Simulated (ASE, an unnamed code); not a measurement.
## Antifluorite-type Na2S, size series (528 atoms): a reference run and its variants

The cell holds 528 atoms: 176 S and 352 Na. Cell: a = 13.080 Å, b = 13.080 Å, c = 71.940 Å, α = 90.0°, β = 90.0°, γ = 90.0°. It derives from Na2S (antifluorite-type), repeated 2×2×11. Antifluorite-type Na2S (a = 6.54 Å), 2 x 2 x 11 conventional cells; every coordinate displaced by a Gaussian of 0.03 Å.

Geometry: as built.

Reference run: Kohn-Sham DFT, PBE, PAW (set soft_2), plane waves (unnamed code), cutoff 420 eV, Γ point, fixed occupations.

```
r.m.s. force component                           : 0.1067 eV/Å
pressure                                         : 0.4333 GPa
gap (highest filled to lowest empty level) : 2.352 eV
SCF cycles                                       : 8
time                                             : 15 s on 1 × NVIDIA GB200 with 32 threads of Arm Neoverse V2, shared host
```

**Question.** The same geometry is run again with each of these changes. How far do the results move, and how long does each run take?
- support functions low
- support functions medium
- support functions high
- support functions medium, density matrix cut at 12 Å
- support functions medium, density matrix cut at 15 Å
- support functions medium, density matrix cut at 20 Å

Each row is set against the plane-wave reference (Kohn-Sham DFT, PBE, PAW (set soft_2), plane waves; r.m.s. force component 0.107 eV/Å). Energies are set beside the reference only for runs with its functional, potentials and electron count. Times are for 1 × NVIDIA GB200 with 32 threads of Arm Neoverse V2, shared host. The reference's time includes the DOS, ELF, the stress and grids, which some other runs skip.

```csv
run,"Δ force, r.m.s. (meV/Å)",share of r.m.s. force (%),Δ energy (meV/atom),Δ gap (eV),cycles,time,host memory (GiB),planned on the GPU (GiB)
reference,-,-,-,-,8,15 s,6.2,59
support functions low,0.38,0.356,-0.733,3.0e-4,10,7.8 s,2.8,14
support functions medium,0.38,0.356,-0.733,3.0e-4,10,7.8 s,2.6,14
support functions high,0.063,0.059,-0.582,2.0e-4,14,16 s,3.2,27
"support functions medium, density matrix cut at 12 Å",0.378,0.354,-0.729,-,12,7.7 s,2.5,14
"support functions medium, density matrix cut at 15 Å",0.378,0.354,-0.729,-,12,7.7 s,2.5,14
"support functions medium, density matrix cut at 20 Å",0.378,0.354,-0.728,-,12,7.8 s,2.5,14
```

Among numerical settings the force difference runs from 0.063 meV/Å (support functions high) to 0.38 meV/Å (support functions low). Differences between support functions and plane waves include what basis error the plane-wave run still has. As the density matrix cut goes from 12 to 20 Å, the force difference goes from 0.38 to 0.38 meV/Å, and the time from 7.7 s to 7.8 s. 

[Logs are printed without paths, hosts, clocks, repeated set-up lines and the standing remarks that a program may print on its own settings, such as how far it seeks lower states.]

[Hosts, paths, dates, database ids (printed as entryN), source tags and the programs' standing remarks are cut or masked in the printed files.]
